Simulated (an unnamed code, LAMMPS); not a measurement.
# A ladder of settings on amorphous Cd13Zn17Se30 (60 atoms), part 2 of 3

One fixed geometry of amorphous Cd13Zn17Se30 (60 atoms) is solved on a ladder of settings. A setting counts as converged where the r.m.s. difference of forces stays under 1 % of the r.m.s. force.

unnamed code; Kohn-Sham DFT, PBE, PAW (set soft_2, large core), plane waves.

The cell: 13 Cd, 17 Zn and 30 Se. The quench rate of 5 K/ps is many orders above laboratory rates. The starting topology of bonds comes from the classical model. The Brillouin zone is sampled at Γ only, in a cell whose shortest periodic width is 12 Å.

So far. Step 4 (Functional revPBE): Forces differ from the reference by 21 meV/Å r.m.s., 5.0 % of their size; the pressure by +1.4 GPa.

### Step 5. Cutoff 250 eV

A lower cutoff means fewer plane waves; the question is what that does to the forces. It goes from 420 to 250 eV.

This step: Kohn-Sham DFT, PBE, PAW (set soft_2, large core), plane waves (unnamed code).

input.yaml reads:

```yaml
crystal:
  lattice:
    - [11.7405, 0.0, 0.0]
    - [0.0, 11.7405, 0.0]
    - [0.0, 0.0, 11.7405]
  atoms:
    [... the 60 atom lines of step 3 ...]
kpoints:
  mp_grid: { grid: [1, 1, 1] }
hamiltonian:
  xc: pbe
  pseudopotentials: { kind: paw, core: large }
scf:
  occupations: { method: fermi_dirac, width: 0.025 }
output:
  forces: true
  stress: true
  populations: true
  dos:
    method: { smearing: { sigma: 0.08 } }
    de: 0.1
    projected: { site_lists: { Cd: [Cd], Se: [Se], Zn: [Zn] } }
  eigenvalues: true
basis:
  ecutwfc: "250 eV"
```

Started as:

```console
$ dft run input.yaml --threads 4 --pin off --max-ram 8192MiB --backend cpu --events-out ev --progress --plain --runs-dir out
```

Numbers of over 12 decimals in the logs are rounded to 6 here.

Log:

```text
Warning: basis.ecutwfc = 250 eV is below the records' recommended 420 eV, and the density's cutoff is lower with it unless basis.ecutrho_ratio is high enough to keep the records' density cutoff: compare with a run at a higher cutoff
[...]
Crystal: 60 atoms, lattice volume = 1618.303 Å³
Basis set: ecut = 250 eV, 14531 PW (Γ), exchange–correlation on 128×128×128 points (8 copies of the dense FFT grid, shifted against one another)
Bands: 387, of which v1, the nominal top of the filled ones, is band 322 counted from 1 (321 counted from 0)
Symmetry: 1 space group operations
[...]
k-points: 1
[...]
SCF iter   1: F=—  HF=-241060.212548 eV  |F-HF|=—  |Δ(HF+E_count)|=         —  Δρ=2.56e-2  dr2=2.24e1  ethr=3.10e-3  ⟨swp⟩=8.0  Hψ=1586  notcnv=0  defer=33
[...]
SCF iter  18: F=-241054.769046 eV  HF=-241054.769046 eV  |F-HF|=5.70e-8  |Δ(HF+E_count)|=   3.87e-8  Δρ=1.34e-6  dr2=8.17e-8  ethr=1.55e-11  ⟨swp⟩=12.0  Hψ=2254  notcnv=0
SCF 1 converged in 18 iterations: F = -241054.769046 eV  dr2 = 8.17e-8
[...]
SCF converged after 18 iterations
Free energy (F): -241054.769046 eV
[...]
Internal energy: -241054.719135 eV  (E = F + TS)
E sigma→0 (E₀):  -241054.744090 eV
Entropy (-TS):   -0.049910 eV (-0.832 meV/atom)
Fermi energy:    5.918610 eV
[...]
--- Forces (eV/Å), atoms counted from 1 ---
  atom   1  Cd     0.26976492    -0.13832501    -0.14026835
  atom   2  Cd    -0.17209785    -0.54954876    -0.73558387
  atom   3  Cd     0.02436149     0.19840315     0.17900232
  atom   4  Cd    -0.76689394    -1.01902612     0.25725817
  atom   5  Cd    -0.15245099     0.29398766    -0.16571515
  atom   6  Cd     0.27207714     0.64325438     0.26342264
  atom   7  Cd    -0.08687315    -0.42641998     0.01405298
  atom   8  Cd    -0.09038732    -0.36734079    -0.09688720
  atom   9  Cd     0.77907537    -0.54049648     0.37114945
  atom  10  Cd     0.40961777    -0.22106684     0.43430674
  atom  11  Cd     0.42148017    -0.08211657    -0.03862746
  atom  12  Cd    -0.13968273    -0.08816845     0.13085453
  atom  13  Cd     0.25765682    -0.34093498    -0.14103984
  atom  14  Zn     1.12275061    -0.39693806    -0.12743292
[...]
atom  59  Se     0.46326738     0.48028080    -0.15986621
  atom  60  Se    -0.58886568     0.47638654     0.29162519
  max |Σ_I F_I| component: 4.84e-5 eV/Å
--- Stress (GPa, compression-positive) ---
        0.046661       1.112570       0.484751
        1.112570      -0.328486       1.066277
        0.484751       1.066277      -0.187704
  P = ⅓ Tr σ = -0.1565 GPa (-1.565 kbar)
--- Band table (eV) ---
[...]
--- Löwdin populations: 60 sites ---
  site symbol       q [e]
     0     Cd     19.0261
     1     Cd     18.7924
     2     Cd     18.8553
[...]
59     Se      7.0248
  spilling = 0.009461 (of n_electrons = 644.000000)
```

Run time: 12 s. Hardware: 4 threads of Intel Xeon Platinum 8488C (Sapphire Rapids), shared host; peak memory 1.2 GiB.

The program notes that the cutoff lies under the one recommended for these potentials.

Forces differ from the reference by 20 meV/Å r.m.s., 4.9 % of their size, over a tolerance of 1 %; the energy by +753 meV/atom and the pressure by +0.091 GPa. The setting is coarser than the default on purpose.

### Step 6. Dispersion D3(BJ)+ATM

Semilocal functionals miss long-range dispersion, so a term for it is added. Such a term doesn't depend on the density, so the levels stay.

This step: Kohn-Sham DFT, PBE+D3(BJ) with three-body term, PAW (set soft_2, large core), plane waves (unnamed code).

input.yaml, the sections that differ from step 5:

```yaml
hamiltonian:
  xc: pbe
  pseudopotentials: { kind: paw, core: large }
  dispersion: d3bjatm
output:
  forces: true
  stress: true
  populations: true
  dos:
    method: { smearing: { sigma: 0.1 } }
    de: 0.1
    projected: { site_lists: { Cd: [Cd], Se: [Se], Zn: [Zn] } }
  eigenvalues: true
# crystal, kpoints, scf: as in step 5
# basis: removed
```

Log:

```text
[...]
Crystal: 60 atoms, lattice volume = 1618.303 Å³
Basis set: ecut = 420 eV, 31463 PW (Γ), exchange–correlation on 160×160×160 points (8 copies of the dense FFT grid, shifted against one another)
Bands: 387, of which v1, the nominal top of the filled ones, is band 322 counted from 1 (321 counted from 0)
Symmetry: 1 space group operations
[...]
k-points: 1
[...]
SCF iter   1: F=—  HF=-241121.275392 eV  |F-HF|=—  |Δ(HF+E_count)|=         —  Δρ=3.09e-2  dr2=2.57e1  ethr=3.10e-3  ⟨swp⟩=9.0  Hψ=1730  notcnv=0  defer=3
[...]
SCF iter  20: F=—  HF=-241116.772974 eV  |F-HF|=—  |Δ(HF+E_count)|=   2.82e-8  Δρ=1.69e-6  dr2=1.23e-7  ethr=1.55e-11  ⟨swp⟩=14.0  Hψ=2154  notcnv=0
SCF iter  21: F=-241116.772973 eV  HF=-241116.772974 eV  |F-HF|=5.73e-8  |Δ(HF+E_count)|=   8.18e-9  Δρ=1.27e-6  dr2=6.70e-8  ethr=1.55e-11  ⟨swp⟩=4.0  Hψ=998  notcnv=0
SCF 1 converged in 21 iterations: F = -241116.772973 eV  dr2 = 6.70e-8
[...]
SCF converged after 21 iterations
Free energy (F): -241116.772973 eV
[...]
Internal energy: -241116.722826 eV  (E = F + TS)
E sigma→0 (E₀):  -241116.747900 eV
Entropy (-TS):   -0.050147 eV (-0.836 meV/atom)
Fermi energy:    5.927713 eV
[...]
Σ components = -241116.772973   (vs F -241116.772973, Δ=0.00e0)
--- Forces (eV/Å), atoms counted from 1 ---
  atom   1  Cd     0.29602989    -0.14670188    -0.12724459
  atom   2  Cd    -0.14017419    -0.56028885    -0.77119697
  atom   3  Cd     0.05375398     0.17681222     0.18651656
  atom   4  Cd    -0.77074749    -1.04524708     0.28238598
[...]
atom  60  Se    -0.59552625     0.48092860     0.26757052
  max |Σ_I F_I| component: 1.18e-5 eV/Å
--- Stress (GPa, compression-positive) ---
       -1.774186       1.100636       0.490870
        1.100636      -2.173929       1.046030
        0.490870       1.046030      -2.005678
  P = ⅓ Tr σ = -1.9846 GPa (-19.846 kbar)
--- Band table (eV) ---
[...]
--- Löwdin populations: 60 sites ---
  site symbol       q [e]
     0     Cd     19.0305
     1     Cd     18.7991
     2     Cd     18.8652
[...]
59     Se      7.0178
  spilling = 0.009545 (of n_electrons = 644.000000)
```

It took 22 s on 4 threads; peak memory 2.1 GiB; 82 s of CPU time.

Forces differ from the reference by 9.5 meV/Å r.m.s., 2.3 % of their size; the pressure by -1.7 GPa.

### Step 7. Functional r2SCAN (small core, 500 eV)

The meta-GGA r2SCAN uses the kinetic energy density as well as the density and its gradient. Besides, the potentials change from large to small cores and the cutoff goes from 420 to 500 eV.

This step: Kohn-Sham DFT, r2SCAN, PAW (set soft_2), plane waves (unnamed code).

input.yaml, as its differences from that of step 6:

```diff
@@ -10,5 +10,3 @@
 hamiltonian:
-  xc: pbe
-  pseudopotentials: { kind: paw, core: large }
-  dispersion: d3bjatm
+  xc: r2scan
 scf:
```

Log:

```text
[...]
Crystal: 60 atoms, lattice volume = 1618.303 Å³
Basis set: ecut = 500 eV, 41155 PW (Γ), exchange–correlation on 360×360×360 points (64 copies of the dense FFT grid, shifted against one another)
Bands: 567, of which v1, the nominal top of the filled ones, is band 472 counted from 1 (471 counted from 0)
Symmetry: 1 space group operations
[...]
k-points: 1
[...]
SCF iter   1: F=—  HF=-328394.343737 eV  |F-HF|=—  |Δ(HF+E_count)|=         —  Δρ=1.18e-2  dr2=2.80e0  dr2_τ=2.63e-1  ethr=1.77e-3  ⟨swp⟩=6.0  Hψ=2009  notcnv=0  defer=10
[...]
SCF iter  16: F=—  HF=-328394.104916 eV  |F-HF|=—  |Δ(HF+E_count)|=   6.90e-8  Δρ=2.16e-6  dr2=1.95e-7  dr2_τ=7.36e-10  ethr=5.60e-11  ⟨swp⟩=2.0  Hψ=655  notcnv=0  defer=88
SCF iter  17: F=-328394.104916 eV  HF=-328394.104916 eV  |F-HF|=3.82e-8  |Δ(HF+E_count)|=   1.97e-8  Δρ=1.09e-6  dr2=4.66e-8  dr2_τ=4.19e-10  ethr=1.06e-11  ⟨swp⟩=10.0  Hψ=2986  notcnv=0
SCF 1 converged in 17 iterations: F = -328394.104916 eV  dr2 = 4.66e-8
[...]
SCF converged after 17 iterations
Free energy (F): -328394.104916 eV
[...]
Internal energy: -328394.057869 eV  (E = F + TS)
E sigma→0 (E₀):  -328394.081392 eV
Entropy (-TS):   -0.047047 eV (-0.784 meV/atom)
Fermi energy:    6.806297 eV
[...]
Σ components = -328394.104916   (vs F -328394.104916, Δ=0.00e0)
--- Forces (eV/Å), atoms counted from 1 ---
  atom   1  Cd     0.36974961    -0.13587109    -0.15203163
  atom   2  Cd    -0.16992574    -0.61308971    -0.76290018
  atom   3  Cd     0.07344217     0.16452473     0.23661074
  atom   4  Cd    -0.80395003    -1.05625097     0.27686010
[...]
atom  60  Se    -0.66269295     0.48782044     0.31798829
  max |Σ_I F_I| component: 3.76e-5 eV/Å
--- Stress (GPa, compression-positive) ---
       -1.721050       1.247971       0.524751
        1.247971      -2.236036       1.133143
        0.524751       1.133143      -1.905832
  P = ⅓ Tr σ = -1.9543 GPa (-19.543 kbar)
--- Band table (eV) ---
[...]
--- Löwdin populations: 60 sites ---
  site symbol       q [e]
     0     Cd     19.0030
     1     Cd     18.7626
     2     Cd     18.8093
[...]
59     Se     17.0581
  spilling = 0.005996 (of n_electrons = 944.000000)
```

The job ended after 68 s (4 threads; peak memory 5.2 GiB).

Keys that differ from the reference: hamiltonian.pseudopotentials.core removed, hamiltonian.pseudopotentials.kind removed and hamiltonian.xc = "r2scan".

Forces differ from the reference by 76 meV/Å r.m.s., 18 % of their size; the pressure by -1.7 GPa.

### Step 8. Cutoff 600 eV

A higher cutoff tests whether the basis of the reference is converged. It goes from 420 to 600 eV.

This step: Kohn-Sham DFT, PBE, PAW (set soft_2, large core), plane waves (unnamed code).

input.yaml, the sections that differ from step 7:

```yaml
hamiltonian:
  xc: pbe
  pseudopotentials: { kind: paw, core: large }
output:
  forces: true
  stress: true
  populations: true
  dos:
    method: { smearing: { sigma: 0.15 } }
    de: 0.1
    projected: { site_lists: { Cd: [Cd], Se: [Se], Zn: [Zn] } }
  eigenvalues: true
basis:
  ecutwfc: "600 eV"
# crystal, kpoints, scf: as in step 7
```

Log:

```text
[...]
Crystal: 60 atoms, lattice volume = 1618.303 Å³
Basis set: ecut = 600 eV, 54171 PW (Γ), exchange–correlation on 192×192×192 points (8 copies of the dense FFT grid, shifted against one another)
Bands: 387, of which v1, the nominal top of the filled ones, is band 322 counted from 1 (321 counted from 0)
Symmetry: 1 space group operations
[...]
k-points: 1
[...]
SCF iter   1: F=—  HF=-241104.551884 eV  |F-HF|=—  |Δ(HF+E_count)|=         —  Δρ=3.09e-2  dr2=2.57e1  ethr=3.10e-3  ⟨swp⟩=9.0  Hψ=1753  notcnv=0  defer=5
[...]
SCF iter  20: F=—  HF=-241100.053641 eV  |F-HF|=—  |Δ(HF+E_count)|=   3.20e-8  Δρ=1.86e-6  dr2=1.42e-7  ethr=4.06e-11  ⟨swp⟩=2.0  Hψ=507  notcnv=0  defer=53
SCF iter  21: F=-241100.053641 eV  HF=-241100.053641 eV  |F-HF|=6.88e-8  |Δ(HF+E_count)|=   1.11e-8  Δρ=1.40e-6  dr2=8.42e-8  ethr=1.55e-11  ⟨swp⟩=15.0  Hψ=2337  notcnv=0
SCF 1 converged in 21 iterations: F = -241100.053641 eV  dr2 = 8.42e-8
[...]
SCF converged after 21 iterations
Free energy (F): -241100.053641 eV
[...]
Internal energy: -241100.003494 eV  (E = F + TS)
E sigma→0 (E₀):  -241100.028567 eV
Entropy (-TS):   -0.050147 eV (-0.836 meV/atom)
Fermi energy:    5.927176 eV
[...]
Σ components = -241100.053641   (vs F -241100.053641, Δ=0.00e0)
--- Forces (eV/Å), atoms counted from 1 ---
  atom   1  Cd     0.29760624    -0.15623133    -0.12687057
  atom   2  Cd    -0.14068747    -0.56109603    -0.76286172
  atom   3  Cd     0.03533197     0.17533863     0.17273866
  atom   4  Cd    -0.76817331    -1.04271671     0.27884712
[...]
atom  60  Se    -0.60073040     0.47862432     0.28853318
  max |Σ_I F_I| component: 1.52e-5 eV/Å
--- Stress (GPa, compression-positive) ---
       -0.055567       1.094147       0.486058
        1.094147      -0.449961       1.047112
        0.486058       1.047112      -0.260094
  P = ⅓ Tr σ = -0.2552 GPa (-2.552 kbar)
--- Band table (eV) ---
[...]
--- Löwdin populations: 60 sites ---
  site symbol       q [e]
     0     Cd     19.0304
     1     Cd     18.7990
     2     Cd     18.8651
[...]
59     Se      7.0180
  spilling = 0.009543 (of n_electrons = 644.000000)
```

Wall time 35 s (4 threads); peak memory 3.3 GiB; 2.2 min of CPU time.

Forces differ from the reference by 0.46 meV/Å r.m.s., 0.11 % of their size, well within a tolerance of 1 %; the energy by -1.5 meV/atom.

### Step 9. Own harder PAW set (660 eV)

The potentials are swapped, which tests an error that a higher cutoff doesn't remove. The valence count goes from 644 to 1080 electrons, so the frozen core changes too. Besides, the cutoff goes from 420 to 660 eV.

This step: Kohn-Sham DFT, PBE, PAW (dft set), plane waves (unnamed code).

input.yaml, the sections that differ from step 8:

```yaml
hamiltonian:
  xc: pbe
  pseudopotentials: { kind: paw, source: dft }
output:
  forces: true
  stress: true
  populations: true
  dos:
    method: { smearing: { sigma: 0.08 } }
    de: 0.1
    projected: { site_lists: { Cd: [Cd], Se: [Se], Zn: [Zn] } }
  eigenvalues: true
# crystal, kpoints, scf: as in step 8
# basis: removed
```

Log:

```text
[...]
Crystal: 60 atoms, lattice volume = 1618.303 Å³
Basis set: ecut = 660 eV, 62213 PW (Γ), exchange–correlation on 200×200×200 points (8 copies of the dense FFT grid, shifted against one another)
Bands: 648, of which v1, the nominal top of the filled ones, is band 540 counted from 1 (539 counted from 0)
Symmetry: 1 space group operations
[...]
k-points: 1
[...]
SCF iter   1: F=—  HF=-398670.625739 eV  |F-HF|=—  |Δ(HF+E_count)|=         —  Δρ=8.25e-2  dr2=1.17e2  ethr=3.10e-3  ⟨swp⟩=6.0  Hψ=2285  notcnv=0  defer=10
[...]
SCF iter  20: F=—  HF=-398636.072754 eV  |F-HF|=—  |Δ(HF+E_count)|=   2.12e-8  Δρ=2.56e-6  dr2=1.89e-7  ethr=3.12e-11  ⟨swp⟩=2.0  Hψ=1093  notcnv=0  defer=96
SCF iter  21: F=-398636.072753 eV  HF=-398636.072754 eV  |F-HF|=5.11e-8  |Δ(HF+E_count)|=   1.61e-8  Δρ=1.47e-6  dr2=6.98e-8  ethr=9.26e-12  ⟨swp⟩=10.0  Hψ=3715  notcnv=0
SCF 1 converged in 21 iterations: F = -398636.072753 eV  dr2 = 6.98e-8
[...]
SCF converged after 21 iterations
Free energy (F): -398636.072753 eV
[...]
Internal energy: -398636.022720 eV  (E = F + TS)
E sigma→0 (E₀):  -398636.047737 eV
Entropy (-TS):   -0.050033 eV (-0.834 meV/atom)
Fermi energy:    7.757193 eV
[...]
Σ components = -398636.072753   (vs F -398636.072753, Δ=0.00e0)
--- Forces (eV/Å), atoms counted from 1 ---
  atom   1  Cd     0.29703344    -0.15596514    -0.12660966
  atom   2  Cd    -0.14035175    -0.56119432    -0.76342630
  atom   3  Cd     0.03533062     0.17488065     0.17244803
  atom   4  Cd    -0.76748643    -1.04187688     0.27715760
[...]
atom  60  Se    -0.60136022     0.47821389     0.28953324
  max |Σ_I F_I| component: 5.54e-5 eV/Å
--- Stress (GPa, compression-positive) ---
       -0.044811       1.092826       0.485236
        1.092826      -0.439538       1.045054
        0.485236       1.045054      -0.248463
  P = ⅓ Tr σ = -0.2443 GPa (-2.443 kbar)
--- Band table (eV) ---
[...]
--- Löwdin populations: 60 sites ---
  site symbol       q [e]
     0     Cd     19.0474
     1     Cd     18.8196
     2     Cd     18.8824
[...]
59     Se     17.0031
  spilling = 0.005435 (of n_electrons = 1080.000000)
```

Wall time 79 s (4 threads); peak memory 5.1 GiB.

Keys that differ from the reference: hamiltonian.pseudopotentials.core removed and hamiltonian.pseudopotentials.source = "dft".

Forces differ from the reference by 1.2 meV/Å r.m.s., 0.28 % of their size.

### Step 10. Changed: scf.occupations.width = 0.1

Changed here: scf.occupations.width = 0.1.

This step: Kohn-Sham DFT, PBE, PAW (set soft_2, large core), plane waves (unnamed code).

input.yaml, the sections that differ from step 9:

```yaml
hamiltonian:
  xc: pbe
  pseudopotentials: { kind: paw, core: large }
scf:
  occupations: { method: fermi_dirac, width: 0.1 }
output:
  forces: true
  stress: true
  populations: intrinsic
  dos:
    method: { smearing: { sigma: 0.15 } }
    de: 0.1
    projected: { site_lists: { Cd: [Cd], Se: [Se], Zn: [Zn] } }
  eigenvalues: true
# crystal, kpoints: as in step 9
```

Log:

```text
[...]
Crystal: 60 atoms, lattice volume = 1618.303 Å³
Basis set: ecut = 420 eV, 31463 PW (Γ), exchange–correlation on 160×160×160 points (8 copies of the dense FFT grid, shifted against one another)
Bands: 387, of which v1, the nominal top of the filled ones, is band 322 counted from 1 (321 counted from 0)
Symmetry: 1 space group operations
[...]
k-points: 1
[...]
SCF iter   1: F=—  HF=-241104.659374 eV  |F-HF|=—  |Δ(HF+E_count)|=         —  Δρ=3.06e-2  dr2=2.38e1  ethr=3.10e-3  ⟨swp⟩=8.0  Hψ=1643  notcnv=0  defer=30
[...]
SCF iter  16: F=—  HF=-241100.267670 eV  |F-HF|=—  |Δ(HF+E_count)|=   2.12e-8  Δρ=1.61e-6  dr2=1.02e-7  ethr=3.75e-11  ⟨swp⟩=2.0  Hψ=527  notcnv=0  defer=36
SCF iter  17: F=-241100.267670 eV  HF=-241100.267670 eV  |F-HF|=3.28e-8  |Δ(HF+E_count)|=   1.05e-8  Δρ=1.01e-6  dr2=3.89e-8  ethr=1.55e-11  ⟨swp⟩=14.0  Hψ=1962  notcnv=0
SCF 1 converged in 17 iterations: F = -241100.267670 eV  dr2 = 3.89e-8
[...]
SCF converged after 17 iterations
Free energy (F): -241100.267670 eV
[...]
Internal energy: -241099.697599 eV  (E = F + TS)
E sigma→0 (E₀):  -241099.982635 eV
Entropy (-TS):   -0.570071 eV (-9.501 meV/atom)
Fermi energy:    5.936428 eV
[...]
Σ components = -241100.267670   (vs F -241100.267670, Δ=0.00e0)
--- Forces (eV/Å), atoms counted from 1 ---
  atom   1  Cd     0.25932002    -0.16705096    -0.12083840
  atom   2  Cd    -0.14328956    -0.54578607    -0.74988350
  atom   3  Cd     0.03561386     0.17830301     0.15067789
  atom   4  Cd    -0.76150155    -1.03019288     0.27548235
[...]
atom  60  Se    -0.57461729     0.46112382     0.27214780
  max |Σ_I F_I| component: 2.37e-5 eV/Å
--- Stress (GPa, compression-positive) ---
       -0.013957       1.084707       0.530495
        1.084707      -0.410653       1.031036
        0.530495       1.031036      -0.238769
  P = ⅓ Tr σ = -0.2211 GPa (-2.211 kbar)
--- Band table (eV) ---
[...]
--- intrinsic populations: 60 sites ---
  site symbol       q [e]
     0     Cd     19.0802
     1     Cd     18.8180
     2     Cd     18.8803
[...]
59     Se      7.1886
  spilling = 0.000000 (of n_electrons = 644.000000)
```

Wall time 19 s (4 threads); peak memory 2.1 GiB.

Forces differ from the reference by 32 meV/Å r.m.s., 7.8 % of their size, far over a tolerance of 1 %; the energy by -5.1 meV/atom and the pressure by +0.027 GPa.

### Step 11. What each setting buys

Differences are against the plane-wave reference (Kohn-Sham DFT, PBE, PAW (set soft_2, large core), plane waves), whose r.m.s. force component is 0.414 eV/Å. Energies are set beside the reference only for runs with its functional, potentials and electron count. The program adds a Pulay correction for the finite basis to its stress, so pressure follows the cutoff otherwise than in a code without one. Times are for 4 threads of Intel Xeon Platinum 8488C (Sapphire Rapids), shared host. The reference's time includes Bader charges and grids, which some other runs skip.

```csv
run,"Δ force, r.m.s. (meV/Å)",share of r.m.s. force (%),Δ energy (meV/atom),Δ pressure (GPa),cycles,time,host memory (GiB)
reference,-,-,-,-,21,2.9 min,2.1
functional revPBE,20.6,4.98,-,1.35,21,23 s,2.1
cutoff 250 eV,20.1,4.86,753,0.0912,18,12 s,1.2
dispersion D3(BJ)+ATM,9.52,2.30,-,-1.74,21,22 s,2.1
"functional r2SCAN (small core, 500 eV)",75.5,18.2,-,-1.71,17,68 s,5.2
cutoff 600 eV,0.456,0.110,-1.55,-0.0075,21,35 s,3.3
own harder PAW set (660 eV),1.17,0.283,-,0.0034,21,79 s,5.1
scf.occupations.width = 0.1,32.3,7.80,-5.12,0.0266,17,19 s,2.1
```

(Part 2 of 3 ends here.)

[Logs are printed without paths, hosts, clocks, repeated set-up lines and the standing remarks that a program may print on its own settings, such as how far it seeks lower states.]

[Hosts, paths, dates, database ids (printed as entryN), source tags and the programs' standing remarks are cut or masked in the printed files.]
